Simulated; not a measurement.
## The Sc2CO2 MXene monolayer under a gate

How does the Sc2CO2 MXene monolayer take up charge from its gate?

Calculated with an electronic-structure code; plane-wave DFT, PBE-D3(BJ), built-in PAW, in the first sound run; inputs show where later runs differ.

## 1. Starting point

The cell holds 5 atoms: 2 O, 2 Sc and 1 C. Cell: a = 3.226 Å, b = 3.226 Å, c = 40.650 Å, α = 90.0°, β = 90.0°, γ = 120.0°. Vacuum lies along c.

## 2. Relaxation

The starting cell is a guess, so the in-plane lattice and the atoms are relaxed first, with the slab cut off from its images along the normal.

input.yaml reads:

```yaml
crystal:
  lattice:
    - [3.22608, 0.0, 0.0]
    - [-1.61304, 2.7938672346, 0.0]
    - [0.0, 0.0, 40.6496756124]
  atoms:
    - { symbol: O, position: [0.3333333333, 0.6666666667, 0.4403479174] }
    - { symbol: Sc, position: [0.6666666667, 0.3333333333, 0.4686854766] }
    - { symbol: C, position: [0.0, 0.0, 0.5] }
    - { symbol: Sc, position: [0.3333333333, 0.6666666667, 0.5313145234] }
    - { symbol: O, position: [0.6666666667, 0.3333333333, 0.5596520826] }
  periodic: [true, true, false]
kpoints:
  mp_grid: { grid: [12, 12, 1] }
hamiltonian:
  xc: pbe
  dispersion: d3bj
scf:
  occupations: { method: fermi_dirac, width: 0.05 }
  convergence: { dr2_threshold: 1.0e-09 }
relax:
  f_tol: 0.004
  max_steps: 90
  cell: {}
output:
  write_potential: true
  write_density: true
  volumetric_format: npy
```

The run is started by

```sh
> dft run input.yaml --threads 4 --pin off --max-ram 16384MiB --backend cpu --events-out ev --progress --plain --runs-dir out
```

Numbers of over 12 decimals in the logs are rounded to 6 here.

Output:

```text
Warning: relax.cell: scf.convergence.dr2_threshold = 1e-9 eV is looser than the 2.2674413942e-10 eV advised for a relaxation that steers and ends on the stress (1e-10 eV for each atom of the cell: 5, times the square of relax.cell.stress_2d_tol = 0.05 N/m over 14.8 Å (the atoms' height at the walk's start and 5 Å past either face), 3.367e-2 GPa, over a crystal's default 0.05). What an SCF threshold leaves in a stress goes as its square root, and in the free energy as the threshold itself, and one threshold admits the most on a small cell: [figures from the program's tests cut] Set scf.convergence.dr2_threshold to 2.2674413942e-10 eV or tighter. [rest of the remark cut]
Engine: dft, aarch64-unknown-linux-gnu
Pseudopotentials: kind: paw
Pseudopotential: O, paw, valence charge 6, recommended cutoff 420 eV (normal), O.paw
Pseudopotential: Sc, paw, valence charge 11, recommended cutoff 420 eV (normal), Sc.paw
Pseudopotential: C, paw, valence charge 4, recommended cutoff 420 eV (normal), C.paw
Functional definition: PBE
  parameter kappa = 0.804
  parameter beta = 0.066725
  exchange = pbe_x(kappa = kappa, mu = beta*pi^2/3)
  correlation = pbe_c(beta = beta)
Crystal: 5 atoms, lattice volume = 366.385 Å³
Basis set: ecut = 420 eV, 7299 PW (Γ), exchange–correlation on 48×48×576 points (8 copies of the dense FFT grid, shifted against one another)
Bands: 24, of which v1, the nominal top of the filled ones, is band 19 counted from 1 (18 counted from 0)
Symmetry: 12 space group operations
Space group: P-3m1 (ITA 164), of the structure as read, at distance tolerance 7.2e-5 Å
k-points: 19 of 144
Non-local potential: O, projectors of the file, l = 0: 2, l = 1: 2, l = 2: 1
Non-local potential: Sc, projectors of the file, l = 0: 3, l = 1: 2, l = 2: 3, l = 3: 1
Non-local potential: C, projectors of the file, l = 0: 2, l = 1: 2, l = 2: 1
PAW form: soft (Blöchl's): semilocal exchange-correlation on the pseudo side does not see the compensation charge
PAW one-centre angular grid: O, 110 points (default); XC on 64 Gauss nodes
PAW one-centre angular grid: Sc, 590 points (default); XC on 64 Gauss nodes
PAW one-centre angular grid: C, 110 points (default); XC on 64 Gauss nodes
Initial density: superposition of atomic densities (neutral atoms: chi_scale 0, normalization atom), corrected by the library's trained network
Initial wavefunctions: pseudopotential atomic-orbital guess
Functional: x = pbe(κ = 0.804, μ = 0.219515), c = pbe(β = 0.066725)
SCF iter   1: F=—  HF=-5660.326588 eV  |F-HF|=—  |Δ(HF+E_count)|=         —  Δρ=4.56e-3  dr2=2.30e-1  ethr=1.77e-3  ⟨swp⟩=9.3  Hψ=2876  notcnv=0
preconditioner: auto → LDOS  [metal: Δε(μ)=0.033 eV  Ē_g=8.438 eV  σ=0.050 eV  W_gap=0.16  n_scr=24 (ndim 8)  ℏωp=9.1 eV  f_vac=0.807  D(μ)=5.13/eV (n_scr^D=20)  β→1.0]
SCF iter   2: F=—  HF=-5660.310464 eV  |F-HF|=—  |Δ(HF+E_count)|=   1.61e-2  Δρ=2.14e-3  dr2=4.69e-2  ethr=6.06e-4  ⟨swp⟩=2.6  Hψ=723  notcnv=0
SCF iter   3: F=—  HF=-5660.308011 eV  |F-HF|=—  |Δ(HF+E_count)|=   2.45e-3  Δρ=1.21e-3  dr2=1.32e-2  ethr=1.23e-4  ⟨swp⟩=2.2  Hψ=676  notcnv=0
SCF iter   4: F=—  HF=-5660.307369 eV  |F-HF|=—  |Δ(HF+E_count)|=   6.42e-4  Δρ=3.34e-4  dr2=4.48e-4  ethr=3.48e-5  ⟨swp⟩=2.2  Hψ=578  notcnv=0
SCF iter   5: F=—  HF=-5660.307467 eV  |F-HF|=—  |Δ(HF+E_count)|=   9.84e-5  Δρ=1.50e-4  dr2=9.58e-5  ethr=1.18e-6  ⟨swp⟩=3.6  Hψ=1065  notcnv=0
SCF iter   6: F=—  HF=-5660.307397 eV  |F-HF|=—  |Δ(HF+E_count)|=   7.03e-5  Δρ=5.29e-5  dr2=7.77e-6  ethr=2.52e-7  ⟨swp⟩=2.8  Hψ=894  notcnv=0
SCF iter   7: F=—  HF=-5660.307399 eV  |F-HF|=—  |Δ(HF+E_count)|=   1.42e-6  Δρ=1.19e-5  dr2=6.65e-7  ethr=2.04e-8  ⟨swp⟩=3.2  Hψ=1045  notcnv=0
SCF iter   8: F=—  HF=-5660.307400 eV  |F-HF|=—  |Δ(HF+E_count)|=   1.61e-6  Δρ=2.71e-6  dr2=2.87e-8  ethr=1.75e-9  ⟨swp⟩=3.2  Hψ=986  notcnv=0
SCF iter   9: F=—  HF=-5660.307400 eV  |F-HF|=—  |Δ(HF+E_count)|=   1.20e-7  Δρ=5.52e-7  dr2=1.58e-9  ethr=7.54e-11  ⟨swp⟩=3.7  Hψ=1139  notcnv=0
SCF iter  10: F=-5660.307400 eV  HF=-5660.307400 eV  |F-HF|=6.13e-10  |Δ(HF+E_count)|=   2.02e-8  Δρ=1.16e-7  dr2=3.65e-11  ethr=2.63e-12  ⟨swp⟩=11.3  Hψ=3495  notcnv=0
SCF 1 converged in 10 iterations: F = -5660.307400 eV  dr2 = 3.65e-11
  greatest PAW one-centre occupation: 0.998 electrons in one spin orbital (limit 2), on the Sc atom at site 3 (counted from 0), in its partial waves of l = 0
relax step   1: F+E_penalty+E_count = -5660.30740029 eV  Δ(F+E_penalty+E_count) = +0.000e0 eV  max|allowed force component| = 4.992e0 eV/Å  Δτ_max = 0.0000 Å  P = -0.273 N/m  Ω = 366.385 Å³  fix = [c, alpha, beta]  reactions: c -0.000 N/m  (10 SCF iters, accepted)
Crystal: 5 atoms, lattice volume = 372.756 Å³
Basis set: ecut = 420 eV, 7431 PW (Γ), exchange–correlation on 48×48×576 points (8 copies of the dense FFT grid, shifted against one another)
Initial density: handed on by an earlier stage of this run
Initial wavefunctions: those handed on with the density
SCF iter   1: F=—  HF=-5662.562922 eV  |F-HF|=—  |Δ(HF+E_count)|=         —  Δρ=2.56e-2  dr2=3.67e0  ethr=3.10e-3  ⟨swp⟩=16.5  Hψ=3457  notcnv=0
preconditioner: auto → LDOS  [metal: Δε(μ)=0.090 eV  Ē_g=9.315 eV  σ=0.050 eV  W_gap=0.41  n_scr=24 (ndim 8)  ℏωp=9.0 eV  f_vac=0.802  D(μ)=2.62/eV (n_scr^D=14)  β→1.0]
SCF iter   2: F=—  HF=-5662.061287 eV  |F-HF|=—  |Δ(HF+E_count)|=   5.02e-1  Δρ=1.49e-2  dr2=5.23e-1  ethr=3.10e-3  ⟨swp⟩=3.4  Hψ=1089  notcnv=0  defer=2
SCF iter   3: F=—  HF=-5661.969903 eV  |F-HF|=—  |Δ(HF+E_count)|=   9.14e-2  Δρ=4.93e-3  dr2=1.75e-1  ethr=1.38e-3  ⟨swp⟩=2.7  Hψ=1008  notcnv=0  defer=1
SCF iter   4: F=—  HF=-5661.954616 eV  |F-HF|=—  |Δ(HF+E_count)|=   1.53e-2  Δρ=2.34e-3  dr2=3.30e-2  ethr=4.60e-4  ⟨swp⟩=2.7  Hψ=730  notcnv=0  defer=1
SCF iter   5: F=—  HF=-5661.949375 eV  |F-HF|=—  |Δ(HF+E_count)|=   5.24e-3  Δρ=6.43e-4  dr2=1.61e-3  ethr=8.68e-5  ⟨swp⟩=2.6  Hψ=817  notcnv=0
SCF iter   6: F=—  HF=-5661.949642 eV  |F-HF|=—  |Δ(HF+E_count)|=   2.67e-4  Δρ=1.83e-4  dr2=1.98e-4  ethr=4.24e-6  ⟨swp⟩=3.3  Hψ=970  notcnv=0
SCF iter   7: F=—  HF=-5661.949638 eV  |F-HF|=—  |Δ(HF+E_count)|=   3.50e-6  Δρ=4.43e-5  dr2=7.57e-6  ethr=5.22e-7  ⟨swp⟩=3.1  Hψ=882  notcnv=0
SCF iter   8: F=—  HF=-5661.949731 eV  |F-HF|=—  |Δ(HF+E_count)|=   9.26e-5  Δρ=1.59e-5  dr2=7.18e-7  ethr=1.99e-8  ⟨swp⟩=3.1  Hψ=974  notcnv=0
SCF iter   9: F=—  HF=-5661.949729 eV  |F-HF|=—  |Δ(HF+E_count)|=   2.25e-6  Δρ=3.65e-6  dr2=3.45e-8  ethr=1.89e-9  ⟨swp⟩=3.2  Hψ=1016  notcnv=0
SCF iter  10: F=—  HF=-5661.949729 eV  |F-HF|=—  |Δ(HF+E_count)|=   1.07e-7  Δρ=7.34e-7  dr2=1.23e-9  ethr=9.07e-11  ⟨swp⟩=3.2  Hψ=980  notcnv=0
[...]
SCF iter   6: F=—  HF=-5662.113250 eV  |F-HF|=—  |Δ(HF+E_count)|=   4.04e-7  Δρ=8.42e-5  dr2=3.44e-5  ethr=1.07e-6  ⟨swp⟩=3.2  Hψ=861  notcnv=0
SCF iter   7: F=—  HF=-5662.113270 eV  |F-HF|=—  |Δ(HF+E_count)|=   1.96e-5  Δρ=1.98e-5  dr2=1.54e-6  ethr=9.05e-8  ⟨swp⟩=2.9  Hψ=853  notcnv=0
SCF iter   8: F=—  HF=-5662.113272 eV  |F-HF|=—  |Δ(HF+E_count)|=   1.95e-6  Δρ=5.71e-6  dr2=9.10e-8  ethr=4.06e-9  ⟨swp⟩=3.0  Hψ=946  notcnv=0
SCF iter   9: F=—  HF=-5662.113272 eV  |F-HF|=—  |Δ(HF+E_count)|=   1.14e-7  Δρ=1.27e-6  dr2=4.09e-9  ethr=2.39e-10  ⟨swp⟩=3.2  Hψ=994  notcnv=0
SCF iter  10: F=-5662.113272 eV  HF=-5662.113272 eV  |F-HF|=3.82e-9  |Δ(HF+E_count)|=   3.15e-8  Δρ=2.41e-7  dr2=1.36e-10  ethr=2.63e-12  ⟨swp⟩=11.3  Hψ=3549  notcnv=0
SCF 3 converged in 10 iterations: F = -5662.113272 eV  dr2 = 1.36e-10
relax step   3: F+E_penalty+E_count = -5662.11327183 eV  Δ(F+E_penalty+E_count) = -1.635e-1 eV  max|allowed force component| = 8.695e-1 eV/Å  Δτ_max = 0.0671 Å  P = -1.880 N/m  Ω = 369.687 Å³  energy of the carried Pulay correction = -1.688e-3 eV  fix = [c, alpha, beta]  reactions: c -0.000 N/m  (10 SCF iters, accepted)
[...]
relax step   4: F+E_penalty+E_count = -5662.20564922 eV  Δ(F+E_penalty+E_count) = -9.238e-2 eV  max|allowed force component| = 1.397e-1 eV/Å  Δτ_max = 0.1091 Å  P = +0.341 N/m  Ω = 362.202 Å³  energy of the carried Pulay correction = +2.161e-3 eV  fix = [c, alpha, beta]  reactions: c +0.000 N/m  (11 SCF iters, accepted)
[...]
relax step   5: F+E_penalty+E_count = -5662.20955581 eV  Δ(F+E_penalty+E_count) = -3.907e-3 eV  max|allowed force component| = 4.496e-2 eV/Å  Δτ_max = 0.0314 Å  P = -0.004 N/m  Ω = 362.068 Å³  energy of the carried Pulay correction = +2.230e-3 eV  fix = [c, alpha, beta]  reactions: c -0.000 N/m  (10 SCF iters, accepted)
[...]
relax step   6: F+E_penalty+E_count = -5662.20912345 eV  Δ(F+E_penalty+E_count) = +4.324e-4 eV  max|allowed force component| = 2.783e-2 eV/Å  Δτ_max = 0.0080 Å  P = -0.107 N/m  Ω = 363.050 Å³  energy of the carried Pulay correction = +1.721e-3 eV  fix = [c, alpha, beta]  reactions: c -0.000 N/m  (9 SCF iters, accepted)
[...]
relax step   7: F+E_penalty+E_count = -5662.20960760 eV  Δ(F+E_penalty+E_count) = -4.841e-4 eV  max|allowed force component| = 1.353e-3 eV/Å  Δτ_max = 0.0042 Å  P = +0.015 N/m  Ω = 362.429 Å³  energy of the carried Pulay correction = +2.043e-3 eV  fix = [c, alpha, beta]  reactions: c +0.000 N/m  (8 SCF iters, accepted)
Initial wavefunctions: pseudopotential atomic-orbital guess (no wavefunctions were taken with the density)
iter 1 solved again at ethr=7.68e-8 eV; its pass at ethr=3.10e-3 eV (dr2=2.92e-5 eV) is discarded
SCF iter   1: F=—  HF=-5662.207916 eV  |F-HF|=—  |Δ(HF+E_count)|=         —  Δρ=3.02e-5  dr2=5.01e-7  ethr=7.68e-8  ⟨swp⟩=5.9  Hψ=4830  notcnv=0
preconditioner: auto → LDOS  [metal: Δε(μ)=0.058 eV  Ē_g=9.087 eV  σ=0.050 eV  W_gap=0.26  n_scr=24 (ndim 8)  ℏωp=9.1 eV  f_vac=0.802  D(μ)=3.31/eV (n_scr^D=16)  β→1.0]
SCF iter   2: F=—  HF=-5662.207893 eV  |F-HF|=—  |Δ(HF+E_count)|=   2.30e-5  Δρ=1.20e-5  dr2=3.60e-7  ethr=1.32e-9  ⟨swp⟩=3.2  Hψ=1006  notcnv=0
SCF iter   3: F=—  HF=-5662.207893 eV  |F-HF|=—  |Δ(HF+E_count)|=   4.67e-8  Δρ=2.34e-6  dr2=2.45e-8  ethr=9.46e-10  ⟨swp⟩=2.6  Hψ=781  notcnv=0
SCF iter   4: F=—  HF=-5662.207893 eV  |F-HF|=—  |Δ(HF+E_count)|=   6.75e-8  Δρ=1.16e-6  dr2=7.60e-9  ethr=6.45e-11  ⟨swp⟩=3.2  Hψ=943  notcnv=0
SCF iter   5: F=—  HF=-5662.207893 eV  |F-HF|=—  |Δ(HF+E_count)|=   1.50e-8  Δρ=7.40e-7  dr2=3.45e-9  ethr=2.00e-11  ⟨swp⟩=2.1  Hψ=640  notcnv=0
SCF iter   6: F=-5662.207893 eV  HF=-5662.207893 eV  |F-HF|=8.75e-9  |Δ(HF+E_count)|=   1.72e-8  Δρ=2.25e-7  dr2=2.97e-10  ethr=2.63e-12  ⟨swp⟩=12.5  Hψ=3861  notcnv=0
SCF 8 converged in 6 iterations: F = -5662.207893 eV  dr2 = 2.97e-10
relax step   8: F+E_penalty+E_count = -5662.20789324 eV  Δ(F+E_penalty+E_count) = +1.714e-3 eV  max|allowed force component| = 1.262e-3 eV/Å  Δτ_max = 0.0000 Å  P = -0.038 N/m  Ω = 362.429 Å³  fix = [c, alpha, beta]  reactions: c -0.000 N/m  stress off target by 3.76e-2 N/m on what of the cell is left free  SCF on the basis re-selected at this cell (its energy is not comparable with the rows above)  (6 SCF iters)
basis re-selected at this cell: Δ(F+E_penalty+E_count) = +1.714e-3 eV, ΔP = -0.053 N/m vs the last step (what re-selecting the basis moved, of the pressure what is left beyond the Pulay correction that the steps carried, after the strain that the cell walked since its last selection, with what the two solves' SCF thresholds leave and, on support functions, any second-order correction that the steps lacked; it is no m [...]
WARN: The output density's exchange-correlation potential varies sharply where the density is thin. Do not read a vacuum level from v_tot or v_xc, or from such a field of the output density. On a cell that repeats whose density bears no net charge and no dipole along the vacuum's axis use v_es (v_loc + v_h of the components); under efield.dipole_correction with no amplitude use v_es + v_field, which holds any externa [...]
SCF converged after 6 iterations
Free energy (F): -5662.207893 eV
Harris-Foulkes:  -5662.207893 eV  (|F-HF|=8.75e-9)
Internal energy: -5662.182037 eV  (E = F + TS)
E sigma→0 (E₀):  -5662.194965 eV
Entropy (-TS):   -0.025857 eV (-5.171 meV/atom)
Fermi energy:    -6.527480 eV
--- Per-component energies (eV) ---
  E_band       = -878.287105
  E_kinetic    = 960.064871
  E_local      = -118902.564807  (includes V_loc(G=0)·N_el)
  E_nonlocal   = 282.635347
  E_hartree    = 58797.603532
  E_xc         = -405.795292
  E_vxc        = -508.058940  (∫ρ·V_xc dr)
  E_paw        = -2323.283477  (= ΣΔE_a)
  E_vpaw       = -305.576381  (= ΣTr[D̂ρ^β])
  E_aug_tail   = 0.004897  (compensation charges beyond the density's cutoff)
  E_ewald      = 55930.035891
  E_disp       = -0.882999  (pairwise vdW)
  E_smearing   = -0.025857  (= −TS)
  E_closure    = -0.000000  (closes the sum)
  Σ components = -5662.207893   (vs F -5662.207893, Δ=0.00e0)
--- Forces (eV/Å), atoms counted from 1 ---
  atom   1  O      0.00000000    -0.00000000    -0.00126185
  atom   2  Sc     0.00000000     0.00000000     0.00089951
  atom   3  C     -0.00000000     0.00000000     0.00000000
  atom   4  Sc     0.00000000    -0.00000000    -0.00089951
  atom   5  O      0.00000000     0.00000000     0.00126185
  max |Σ_I F_I| component: 9.25e-18 eV/Å
--- 2D stress c σ (N/m, compression-positive) ---
       -0.037623      -0.000000      -0.000000
       -0.000000      -0.037623      -0.000000
       -0.000000      -0.000000      -0.000000
  P = ½ c Tr σ = -0.0376 N/m
--- Band table (eV; the first three rows and the last of 19) ---
  k-point 0: bands = [... 15 lower, -9.5703, -9.2921, -6.7900, -4.7877, -4.7877, -2.3619, -2.3619, -2.0166, ... 1 higher]
  k-point 1: bands = [... 15 lower, -9.5246, -9.2223, -6.6725, -5.2407, -4.9516, -2.3888, -2.2713, -2.1862, ... 1 higher]
  k-point 2: bands = [... 15 lower, -9.4018, -9.0507, -6.4926, -6.2095, -5.3003, -2.6645, -2.2059, -2.0630, ... 1 higher]
  k-point 18: bands = [... 15 lower, -8.8693, -8.8693, -7.6375, -7.4661, -7.4661, -2.9022, -2.0959, -2.0445, ... 1 higher]
  the weakly bound empty levels are not read free of the cell's end (no_gap_told)
--- Relaxed structure (7 steps of the walk, 7 accepted, 1 SCFs on fresh bases) ---
  F+E_penalty+E_count = -5662.20789324 eV   max|allowed force component| = 1.262e-3 eV/Å   (the final SCF, on the basis selected at the relaxed cell)
  cell:  # Å, volume = 362.4289 Å³
    - [3.208615, 0, 0]
    - [-1.604307, 2.778742, 0]
    - [0, 0, 40.6496756124]
  atoms:
    - { symbol: O, position: [0.333333, 0.666667, 0.440001] }
    - { symbol: Sc, position: [0.666667, 0.333333, 0.458684] }
    - { symbol: C, position: [0, 0, 0.500000] }
    - { symbol: Sc, position: [0.333333, 0.666667, 0.541316] }
    - { symbol: O, position: [0.666667, 0.333333, 0.559999] }
```

The job ended after 26 s (4 threads of Arm Neoverse V1, shared host; peak memory 0.77 GiB; 100 s of CPU time).

Step by step:

```tsv
step	energy less that of the first step (eV)	largest force component (eV/Å)	volume (Å³)
1	0.0000	4.9922	366.39
2	-1.6423	1.6505	372.76
3	-1.8059	0.8695	369.69
4	-1.8982	0.1397	362.20
5	-1.9022	0.0450	362.07
6	-1.9017	0.0278	363.05
7	-1.9022	0.0014	362.43
8*	-1.9005	0.0013	362.43
```

Relaxation steps marked * repeat the geometry before them on a plane-wave basis chosen anew for their cell, so energy and pressure can jump there.

The run keeps the 12 symmetry operations that it works with, so distortions that break them were not tested.

```tsv
cell as run	before	after	change
a (Å)	3.226	3.209	-0.5 %
b (Å)	3.226	3.209	-0.5 %
```

The atoms that moved most (Å, along periodic axes as changes of fractional coordinates times the final cell, across vacuum about the mean position):

```tsv
atom	dx	dy	dz	length
Sc4	0.000	0.000	0.407	0.407
Sc2	0.000	0.000	-0.407	0.407
O5	0.000	0.000	0.014	0.014
O1	0.000	0.000	-0.014	0.014
```

The relaxed structure:

```xyz
5
Lattice="3.2086 0.0000 0.0000 -1.6043 2.7787 0.0000 0.0000 0.0000 40.6497" Properties=species:S:1:pos:R:3
O     0.0000    1.8525   17.8859
Sc    1.6043    0.9262   18.6454
C     0.0000    0.0000   20.3248
Sc    0.0000    1.8525   22.0043
O     1.6043    0.9262   22.7638
```

This step gave:

| Property | Result |
| --- | --- |
| energy at zero smearing | -5662.1950 eV |

The lattice constant a goes from 3.226 to 3.209 Å.

[end of part 1 of 3]

[Logs are printed without paths, hosts, clocks, repeated set-up lines and the standing remarks that a program may print on its own settings, such as how far it seeks lower states.]

[Hosts, paths, dates, database ids (printed as entryN), source tags and the programs' standing remarks are cut or masked in the printed files.]

[Maps of the electrostatic potential energy from the program leave out the sawtooth potential of an applied field or a dipole correction, so their vacuum need not be flat; planar profiles and work functions include it.]
